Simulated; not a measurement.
**The 2H-WTe2 bilayer (2H stacking) between two gates**

How do the bands of the 2H-WTe2 bilayer (2H stacking) follow a displacement field between two gates?

Main program and level: unnamed code; plane-wave DFT, PBE-D3(BJ), built-in PAW.

This is a report of a sequence of runs, with most program output left out.

## (1) Starting point

The cell holds 6 atoms: 4 Te and 2 W. Its edges and angles: a = 3.550 Å, b = 3.550 Å, c = 53.567 Å, α = 90.0°, β = 90.0°, γ = 120.0°. Regions: layer 1: 2H-WTe2, 3 atoms (2 Te and 1 W); layer 2: 2H-WTe2, 3 atoms (2 Te and 1 W). Vacuum lies along c.

## (2) Relaxing the slab

The starting cell is a guess, so the in-plane lattice and the atoms are relaxed first, with the slab cut off from its images along the normal.

Input file input.yaml:

```yaml
crystal:
  lattice:
    - [3.55, 0.0, 0.0]
    - [-1.775, 3.0743901834, 0.0]
    - [0.0, 0.0, 53.5672636854]
  atoms:
    - { symbol: Te, position: [0.3333333333, 0.6666666667, 0.3948306959] }
    - { symbol: W, position: [0.0, 0.0, 0.4320141506] }
    - { symbol: Te, position: [0.3333333333, 0.6666666667, 0.4691976053] }
    - { symbol: Te, position: [0.0, 0.0, 0.5308023947] }
    - { symbol: W, position: [0.3333333333, 0.6666666667, 0.5679858494] }
    - { symbol: Te, position: [0.0, 0.0, 0.6051693041] }
  periodic: [true, true, false]
kpoints:
  mp_grid: { grid: [12, 12, 1] }
hamiltonian:
  xc: pbe
  dispersion: d3bj
scf:
  occupations: { method: fermi_dirac, width: 0.05 }
  convergence: { dr2_threshold: 1.0e-09 }
relax:
  f_tol: 0.004
  max_steps: 90
  cell: {}
output:
  write_potential: true
  write_density: true
  volumetric_format: npy
```

Launch:

```
dft run input.yaml --threads 4 --pin off --max-ram 8192MiB --backend cpu --events-out ev --progress --plain --runs-dir out
```

Run time: 78 s. Hardware: 4 threads of Arm Neoverse V1, shared host; peak memory 1.4 GiB.

The steps of the relaxation:

```csv
step,energy less that of the first step (eV),largest force component (eV/Å),volume (Å³)
1,0.0000,2.1063,584.64
2,-0.8148,0.3454,574.43
3,-0.8682,0.0945,566.80
4,-0.8721,0.0059,569.64
5,-0.8721,0.0072,569.70
6,-0.8721,0.0006,569.83
7*,-0.8713,0.0007,569.83
```

Relaxation steps marked * repeat the geometry before them on a plane-wave basis chosen anew for their cell, so energy and pressure can jump there.

Forces are held to the 12 operations that the run works with; a distortion that breaks them can't arise in this run.

```csv
cell as run,before,after,change
a (Å),3.550,3.505,-1.3 %
b (Å),3.550,3.505,-1.3 %
```

The atoms that moved most (Å, along periodic axes as changes of fractional coordinates times the final cell, across vacuum about the mean position):

```csv
atom,dx,dy,dz,length
Te6,0.000,0.000,-0.376,0.376
Te1,0.000,0.000,0.376,0.376
W2,0.000,0.000,0.208,0.208
W5,0.000,0.000,-0.208,0.208
Te3,0.000,0.000,0.042,0.042
Te4,0.000,0.000,-0.042,0.042
```

Final coordinates:

```xyz
6
Lattice="3.5048 0.0000 0.0000 -1.7524 3.0352 0.0000 0.0000 0.0000 53.5673" Properties=species:S:1:pos:R:3
Te    0.0000    2.0235   21.5256
W     0.0000    0.0000   23.3498
Te    0.0000    2.0235   25.1755
Te    0.0000    0.0000   28.3918
W     0.0000    2.0235   30.2175
Te    0.0000    0.0000   32.0417
```

The lattice constant a goes from 3.550 to 3.505 Å.

## (3) Gated layer, displacement field 0, start network

The slab is cut off from its images along the normal. Two sheets of opposite charge stand for the gates, so the stack stays neutral in a displacement field; barriers ahead of the sheets keep electrons from leaking to them. The uncharged case sets the zero.

The cell differs from the one that the last finished run ended in (c 53.567 → 51.816 Å).

Input file input.yaml:

```yaml
crystal:
  lattice:
    - [3.5047553961, 0.0, 0.0]
    - [-1.752377698, 3.0352072071, 0.0]
    - [0.0, 0.0, 51.8161379523]
  atoms:
    - { symbol: Te, position: [0.3333333333, 0.6666666667, 0.3985244909] }
    - { symbol: W, position: [0.0, 0.0, 0.433730093] }
    - { symbol: Te, position: [0.3333333333, 0.6666666667, 0.4689641467] }
    - { symbol: Te, position: [0.0, 0.0, 0.5310358533] }
    - { symbol: W, position: [0.3333333333, 0.6666666667, 0.566269907] }
    - { symbol: Te, position: [0.0, 0.0, 0.6014755091] }
  periodic: [true, true, false]
  symmetry: { detect: true }
kpoints:
  mp_grid: { grid: [24, 24, 1] }
  band_path:
    path: [[0, 0, 0], [0.5, 0, 0], [0.33333333, 0.33333333, 0], [0, 0, 0]]
    npoints: 16
hamiltonian:
  xc: pbe
  dispersion: d3bj
scf:
  occupations: { method: fermi_dirac, width: 0.02585 }
  convergence: { dr2_threshold: 1.0e-10 }
output:
  forces: true
  eigenvalues: true
  dos: { projected: true, e_range: [-3, 3], de: 0.01 }
  write_potential: true
  write_density: true
  volumetric_format: npy
  elf: true
external_charges:
  - { charge: 0, barrier: 10, axis: 3, height: 34.666, sigma: 0.25 }
  - { charge: 0, barrier: 10, axis: 3, height: 17.15, sigma: 0.25 }
```

The job ended after 2.1 min (4 threads; peak memory 2.1 GiB).

This step gave:

| Item | Value |
| --- | --- |
| gap on the k-mesh | 0.9844 eV |
| gap along the path | 0.9723 eV |
| smallest direct gap along the path | 1.143 eV |
| gap, the smaller of path and mesh | 0.9723 eV |
| potential beyond the upper barrier and gate, less the barrier, from the Fermi level | 4.029 eV |

Running mean over a fixed 2.7 Å (it still follows the layers) of the planar mean; beyond a gate it holds the 10 eV model barrier. The electron's electrostatic potential energy less the Fermi level by z:

z (Å), electron's electrostatic potential energy less the Fermi level (eV) and a bar from the least value:
```
        4       14.0 ##############################
        6       14.0 ##############################
        8       14.0 ##############################
       10       14.0 ##############################
       12       14.0 ##############################
       14       14.0 ##############################
       16       13.1 #############################
       18        5.7 ###################
       20       -0.7 ##########
       22       -8.0 
       24       -4.7 #####
       26       -0.7 ##########
       28       -5.6 ###
       30       -7.6 
       32       -0.1 ###########
       34        6.5 ####################
       36       13.6 #############################
       38       14.0 ##############################
       40       14.0 ##############################
       42       14.0 ##############################
       44       14.0 ##############################
       46       14.0 ##############################
```

The density of states has structure finer than the step of the table below, so its rows give means over 0.1 eV, whole bins alone (the curve runs from -3 to 2.49 eV). Peaks (eV: height): -2.53: 11.2, -1.92: 10.6, -1.09: 10.6, 1.32: 14.3, 1.41: 15.8, 1.47: 12.4, 1.56: 17.9.

Table of density of states by energy, zero at the Fermi level of the run, which the smearing sets inside the gap; means over each step:

```csv
energy (eV),density of states (states/eV a cell)
-2.9,4.21
-2.8,3.61
-2.7,3.31
-2.6,5.09
-2.5,8.11
-2.4,8.32
-2.3,7.66
-2.2,7.42
-2.1,7.60
-2.0,6.74
-1.9,7.74
-1.8,6.31
-1.7,5.36
-1.6,3.83
-1.5,3.28
-1.4,5.62
-1.3,6.07
-1.2,4.32
-1.1,8.61
-1.0,6.64
-0.9,5.24
-0.8,2.88
-0.7,1.70
-0.6,1.15
-0.5,0.561
-0.4,0
-0.3,0
-0.2,0
-0.1,0
0.0,0
0.1,0
0.2,0
0.3,0
0.4,0
0.5,0.488
0.6,1.41
0.7,2.12
0.8,3.01
0.9,4.39
1.0,4.53
1.1,5.13
1.2,6.98
1.3,8.95
1.4,8.59
1.5,10.5
1.6,11.0
1.7,6.76
1.8,6.94
1.9,4.82
2.0,4.47
2.1,7.72
2.2,5.11
2.3,4.06
2.4,3.82
```

Projected DOS per atom over height of the atomic layer and energy from the Fermi level. Layers: Te W Te Te W Te from below.

Ten even steps from '0' (0.00 states/eV) to '9' (3.21 states/eV), each cell a mean:
```
121121
142241
141141
291192
191191
151151
040040
010010
000000
000000
000000
000000
010010
141141
252252
241142
121121
242242
343343
343343
232232
131131
```
Columns: height of the atomic layer (Å) from 20.6 to 31.2 (not evenly spaced); rows upwards: energy from the Fermi level (eV) from -2.98 to 2.47.

Electronic bands along the path, in eV, zero at the Fermi level of the run, which the smearing sets inside the gap:

```csv
point,band 43,band 44,band 45,band 46,band 47,band 48,band 49,band 50
Γ,-1.37,-1.37,-1.33,-0.50,2.55,2.55,2.66,2.66
halfway,-1.66,-1.60,-1.55,-1.43,0.94,1.26,1.62,1.83
M,-1.63,-1.57,-1.10,-0.90,1.29,1.32,1.47,1.69
halfway,-2.55,-2.36,-0.98,-0.77,1.12,1.18,1.62,1.82
K,-2.51,-2.51,-0.68,-0.48,0.66,0.66,1.08,1.75
halfway,-1.71,-1.60,-1.21,-1.11,0.58,0.99,1.40,1.54
Γ,-1.37,-1.37,-1.33,-0.50,2.55,2.55,2.66,2.66
```

Valence density in the ca plane at fractional y = 0.667, with atoms of Te and W within 0.2 Å of it. It is the smooth field of the valence electrons, not physical close to the nuclei.

Ten steps, logarithmic in the rise over the least value, from '0' (0 e/Å³) to '9' (14 e/Å³), each cell a mean:
```
00000000000000000011222233222111000112332221
00000000000000000011112233221111000122332211
00000000000000000112222222222221100112222222
00000000000000001234432222223443210011222234
00000000000000012368753211236875311001112467
00000000000000012489973211248997421000112577
00000000000000012479963211237997321000112477
00000000000000001346643222234664210011122356
00000000000000001123322222223332110012222223
```
Columns run along c (16.0 Å, from fractional 0.26 to 0.57 of the cell), rows up along a (3.5 Å). Atoms in or near the plane, at fractional coordinates: Te at (0.40, 0.33), Te at (0.47, 0.33), W at (0.57, 0.33).

ELF in the ca plane at fractional y = 0.667, with atoms of Te and W within 0.2 Å of it. It is the smooth field of the valence electrons, not physical close to the nuclei.

Values, 5 rows by 16 columns, each cell a mean:
```
0.00 0.00 0.00 0.00 0.01 0.05 0.21 0.34 0.20 0.20 0.33 0.21 0.18 0.61 0.51 0.41
0.00 0.00 0.00 0.00 0.03 0.29 0.51 0.50 0.31 0.28 0.50 0.47 0.19 0.53 0.54 0.32
0.00 0.00 0.00 0.01 0.21 0.74 0.53 0.24 0.40 0.37 0.28 0.45 0.36 0.18 0.34 0.50
0.00 0.00 0.00 0.01 0.26 0.79 0.44 0.13 0.37 0.34 0.18 0.36 0.40 0.10 0.27 0.49
0.00 0.00 0.00 0.00 0.09 0.52 0.62 0.48 0.39 0.35 0.49 0.57 0.24 0.40 0.50 0.35
```
Columns run along c (16.0 Å, from fractional 0.26 to 0.57 of the cell), rows up along a (3.5 Å). Atoms in or near the plane, at fractional coordinates: Te at (0.40, 0.33), Te at (0.47, 0.33), W at (0.57, 0.33).

Electrostatic potential energy in the ca plane at fractional y = 0.667, with atoms of Te and W within 0.2 Å of it. With pseudopotentials it is smooth inside the atoms' cores, unlike the true potential.

Ten even steps from '0' (-26 eV) to '9' (12 eV), each cell a mean:
```
99999999987666666655555323455555666653224555
99999999987666666666555322355566666653124556
99999999987666666554455433455445666654334554
99999999987666665410024555541002466665555410
99999999987666665137712555412772256666654100
99999999987666664189961455407996156666654000
99999999987666664169941555405994156666654000
99999999987666665213203555520221356665555200
99999999987666666532245444443224566655445432
```
Columns run along c (16.0 Å, from fractional 0.26 to 0.57 of the cell; values clipped at the 3rd and 97th percentile), rows up along a (3.5 Å). Atoms in or near the plane, at fractional coordinates: Te at (0.40, 0.33), Te at (0.47, 0.33), W at (0.57, 0.33).

The gap, the smaller of path and mesh, is 0.972 eV.

## (4) Gated layer, displacement field 0.905 V/nm

Changes to input.yaml since step 3:

```diff
@@ -28,3 +28,2 @@
   eigenvalues: true
-  dos: { projected: true, e_range: [-3, 3], de: 0.01 }
   write_potential: true
@@ -32,5 +31,6 @@
   volumetric_format: npy
-  elf: true
 external_charges:
   - { charge: 0, barrier: 10, axis: 3, height: 34.666, sigma: 0.25 }
+  - { charge: -0.005319, axis: 3, height: 36.166, sigma: 0.5 }
   - { charge: 0, barrier: 10, axis: 3, height: 17.15, sigma: 0.25 }
+  - { charge: 0.005319, axis: 3, height: 15.65, sigma: 0.5 }
```

Wall time 2.5 min (4 threads); peak memory 1.8 GiB.

This step gave:

* gap on the k-mesh: 0.9793 eV
* gap along the path: 0.9673 eV
* smallest direct gap along the path: 1.113 eV
* gap, the smaller of path and mesh: 0.9673 eV
* potential beyond the upper barrier and gate, less the barrier, from the Fermi level: 4.392 eV

Electronic bands along the path, in eV, zero at the Fermi level of the run, which the smearing sets inside the gap:

```csv
point,band 43,band 44,band 45,band 46,band 47,band 48,band 49,band 50
Γ,-1.35,-1.35,-1.33,-0.50,2.55,2.55,2.66,2.66
halfway,-1.68,-1.59,-1.55,-1.43,0.94,1.26,1.62,1.84
M,-1.64,-1.56,-1.10,-0.90,1.28,1.34,1.46,1.69
halfway,-2.55,-2.36,-0.99,-0.77,1.11,1.19,1.62,1.81
K,-2.54,-2.49,-0.68,-0.48,0.64,0.69,1.07,1.75
halfway,-1.72,-1.59,-1.21,-1.10,0.58,0.99,1.40,1.54
Γ,-1.35,-1.35,-1.33,-0.50,2.55,2.55,2.66,2.66
```

The gap, the smaller of path and mesh, is 0.967 eV.

## (5) Gated layer, displacement field 1.81 V/nm

Changes to input.yaml since step 4:

```diff
@@ -33,4 +33,4 @@
   - { charge: 0, barrier: 10, axis: 3, height: 34.666, sigma: 0.25 }
-  - { charge: -0.005319, axis: 3, height: 36.166, sigma: 0.5 }
+  - { charge: -0.010638, axis: 3, height: 36.166, sigma: 0.5 }
   - { charge: 0, barrier: 10, axis: 3, height: 17.15, sigma: 0.25 }
-  - { charge: 0.005319, axis: 3, height: 15.65, sigma: 0.5 }
+  - { charge: 0.010638, axis: 3, height: 15.65, sigma: 0.5 }
```

Elapsed: 2.3 min, on 4 threads; peak memory 1.8 GiB; 8.9 min of CPU time.

The electronic bands at the labelled points (eV, zero at the Fermi level of the run, which the smearing sets inside the gap):

```csv
point,band 43,band 44,band 45,band 46,band 47,band 48,band 49,band 50
Γ,-1.33,-1.33,-1.33,-0.50,2.53,2.53,2.67,2.67
halfway,-1.70,-1.57,-1.56,-1.42,0.93,1.27,1.61,1.84
M,-1.66,-1.54,-1.12,-0.89,1.25,1.36,1.45,1.70
halfway,-2.56,-2.35,-1.00,-0.76,1.09,1.21,1.61,1.79
K,-2.56,-2.46,-0.69,-0.47,0.61,0.72,1.07,1.75
halfway,-1.74,-1.58,-1.23,-1.08,0.57,0.99,1.38,1.53
Γ,-1.33,-1.33,-1.33,-0.50,2.53,2.53,2.67,2.67
```

The gap, the smaller of path and mesh, is 0.953 eV.

## (6) Gated layer, displacement field 2.71 V/nm

Changes to input.yaml since step 5:

```diff
@@ -33,4 +33,4 @@
   - { charge: 0, barrier: 10, axis: 3, height: 34.666, sigma: 0.25 }
-  - { charge: -0.010638, axis: 3, height: 36.166, sigma: 0.5 }
+  - { charge: -0.015956, axis: 3, height: 36.166, sigma: 0.5 }
   - { charge: 0, barrier: 10, axis: 3, height: 17.15, sigma: 0.25 }
-  - { charge: 0.010638, axis: 3, height: 15.65, sigma: 0.5 }
+  - { charge: 0.015956, axis: 3, height: 15.65, sigma: 0.5 }
```

The job ended after 2.3 min (4 threads; peak memory 1.8 GiB).

The gap, the smaller of path and mesh, is 0.931 eV.

## (7) Gated layer, displacement field 3.62 V/nm

Changes to input.yaml since step 6:

```diff
@@ -28,2 +28,3 @@
   eigenvalues: true
+  dos: { projected: true, e_range: [-3, 3], de: 0.01 }
   write_potential: true
@@ -31,6 +32,7 @@
   volumetric_format: npy
+  elf: true
 external_charges:
   - { charge: 0, barrier: 10, axis: 3, height: 34.666, sigma: 0.25 }
-  - { charge: -0.015956, axis: 3, height: 36.166, sigma: 0.5 }
+  - { charge: -0.021275, axis: 3, height: 36.166, sigma: 0.5 }
   - { charge: 0, barrier: 10, axis: 3, height: 17.15, sigma: 0.25 }
-  - { charge: 0.015956, axis: 3, height: 15.65, sigma: 0.5 }
+  - { charge: 0.021275, axis: 3, height: 15.65, sigma: 0.5 }
```

Elapsed: 2.4 min, on 4 threads; peak memory 2 GiB; 9.4 min of CPU time.

The gap, the smaller of path and mesh, is 0.903 eV.

## (8) Gated layer, displacement field -1.81 V/nm

Changes to input.yaml since step 7:

```diff
@@ -35,4 +35,4 @@
   - { charge: 0, barrier: 10, axis: 3, height: 34.666, sigma: 0.25 }
-  - { charge: -0.021275, axis: 3, height: 36.166, sigma: 0.5 }
+  - { charge: 0.010638, axis: 3, height: 36.166, sigma: 0.5 }
   - { charge: 0, barrier: 10, axis: 3, height: 17.15, sigma: 0.25 }
-  - { charge: 0.021275, axis: 3, height: 15.65, sigma: 0.5 }
+  - { charge: -0.010638, axis: 3, height: 15.65, sigma: 0.5 }
```

The job ended after 2.3 min (4 threads; peak memory 2 GiB).

The density of states has structure finer than the step of the table below, so its rows give means over 0.2 eV, whole bins alone (the curve runs from -3 to 2.47 eV). Peaks (eV: height): -2.56: 12.3, -1.86: 10.7, -1.11: 10.9, 1.36: 10.2, 1.39: 15.3, 1.45: 12.9, 1.57: 16.3.

The density of states by energy, zero at the Fermi level of the run, which the smearing sets inside the gap; means over each step:

```csv
energy (eV),density of states (states/eV a cell)
-2.8,3.70
-2.6,6.16
-2.4,7.84
-2.2,7.30
-2.0,7.08
-1.8,6.38
-1.6,4.10
-1.4,4.92
-1.2,6.41
-1.0,6.45
-0.8,3.45
-0.6,1.21
-0.4,0.0337
-0.2,0
0.0,0
0.2,0
0.4,0.0211
0.6,1.54
0.8,3.27
1.0,4.39
1.2,6.75
1.4,9.27
1.6,9.35
1.8,6.43
2.0,5.09
2.2,5.69
```

The gap, the smaller of path and mesh, is 0.953 eV.

## (9) The series together

This step: plane-wave DFT, PBE-D3(BJ), built-in PAW; response to a displacement field between two gates.

The potential behind each gate is read from every run and counted from the uncharged case.

Numbers from this step:

```yaml
electrostatic_distance_between_the_gates: 8.016 Å
geometric_distance_between_the_gates: 20.52 Å
```

Electron's potential behind the upper gate less behind the lower, less the value without field. Step of the electron's potential energy between the gates against displacement field D/eps0:

```csv
displacement field D/eps0 (V/nm),step of the electron's potential energy between the gates (eV)
-1.81,-1.45
0.00,0
0.90,0.725
1.81,1.45
2.71,2.18
3.62,2.90
```

The smaller of the gaps on the path and on the k-mesh, counted as 0 under 0.03 eV. Table of gap by displacement field D/eps0:

```csv
displacement field D/eps0 (V/nm),gap (eV)
-1.81,0.953
0.00,0.972
0.90,0.967
1.81,0.953
2.71,0.931
3.62,0.903
```

By hand: 3.62 V/nm over the 20.52 Å between the sheets would give 7.42 V in vacuum; the run has 2.90 V, as over 8.01 Å.

## (10) The same run with other settings

This step: plane-wave DFT, PBE-D3(BJ), built-in PAW.

A run with a changed input: it repeats the earlier run at 0.905 V/nm with scf.lower_state_search to off and basis.ecutwfc to 250 eV.

input.yaml, the sections that differ from step 8:

```yaml
scf:
  occupations: { method: fermi_dirac, width: 0.02585 }
  convergence: { dr2_threshold: 1.0e-10 }
  lower_state_search: "off"
output:
  forces: true
  eigenvalues: true
  write_potential: true
  write_density: true
  volumetric_format: npy
external_charges:
  - { charge: 0, barrier: 10, axis: 3, height: 34.666, sigma: 0.25 }
  - { charge: -0.005319, axis: 3, height: 36.166, sigma: 0.5 }
  - { charge: 0, barrier: 10, axis: 3, height: 17.15, sigma: 0.25 }
  - { charge: 0.005319, axis: 3, height: 15.65, sigma: 0.5 }
basis:
  ecutwfc: "250 eV"
# crystal, kpoints, hamiltonian: as in step 8
```

Wall time 65 s (4 threads); peak memory 0.98 GiB.

```csv
quantity,this run,earlier run,difference
gap along the path (eV),0.9686,0.9673,0.0013
smallest direct gap along the path (eV),1.109,1.113,-0.0034
gap on the k-mesh (eV),0.9812,0.9793,0.0019
"potential beyond the upper barrier and gate, less the barrier, from the Fermi level (eV)",4.434,4.392,0.042
```

What moves beyond 0.01 in its unit (for the dipole 0.5 % and 5e-5 e·Å): potential beyond the upper barrier and gate, less the barrier, from the Fermi level (+0.0424 eV).

The change shows in the results, which are not taken further.

## (11) Varying the input

An input spoilt on purpose, to show how the run answers: it repeats the earlier run at 0.905 V/nm with total_charge to 0.5, and scf.max_iter set to 75.

Changes to input.yaml since step 10:

```diff
@@ -25,3 +25,3 @@
   convergence: { dr2_threshold: 1.0e-10 }
-  lower_state_search: "off"
+  max_iter: 75
 output:
@@ -37,3 +37,2 @@
   - { charge: 0.005319, axis: 3, height: 15.65, sigma: 0.5 }
-basis:
-  ecutwfc: "250 eV"
+total_charge: 0.5
```

Elapsed: 2.7 min, on 4 threads; peak memory 1.7 GiB.

```csv
quantity,this run,earlier run,difference
"potential beyond the upper barrier and gate, less the barrier, from the Fermi level (eV)",32.34,4.392,28
```

It moves by +27.9 eV.

The fault (a charge far larger than the gates balance) shows in the results, which are not taken further.

## (12) Results

```json
{"gap with uncharged gates": "0.972 eV", "electrostatic distance between the gates": "8.02 Å", "geometric distance between the gates": "20.5 Å", "gap at 3.62 V/nm": "0.903 eV"}
```

In words: The gap goes from 0.97 to 0.90 eV at 3.6 V/nm. The layers screen the field: the voltage is that of a vacuum gap 12.5 Å narrower than the real distance. The gates are charged sheets behind model barriers, not atoms. Gaps are the smaller of those on the path and on the mesh; band edges between these points would make them smaller still. Spin-orbit coupling is left out, which matters for the bands of elements this heavy.

[Logs are printed without paths, hosts, clocks, repeated set-up lines and the standing remarks that a program may print on its own settings, such as how far it seeks lower states.]

[Hosts, paths, dates, database ids (printed as entryN), source tags and the programs' standing remarks are cut or masked in the printed files.]

[Maps of the electrostatic potential energy from the program leave out the sawtooth potential of an applied field or a dipole correction, so their vacuum need not be flat; planar profiles and work functions include it.]
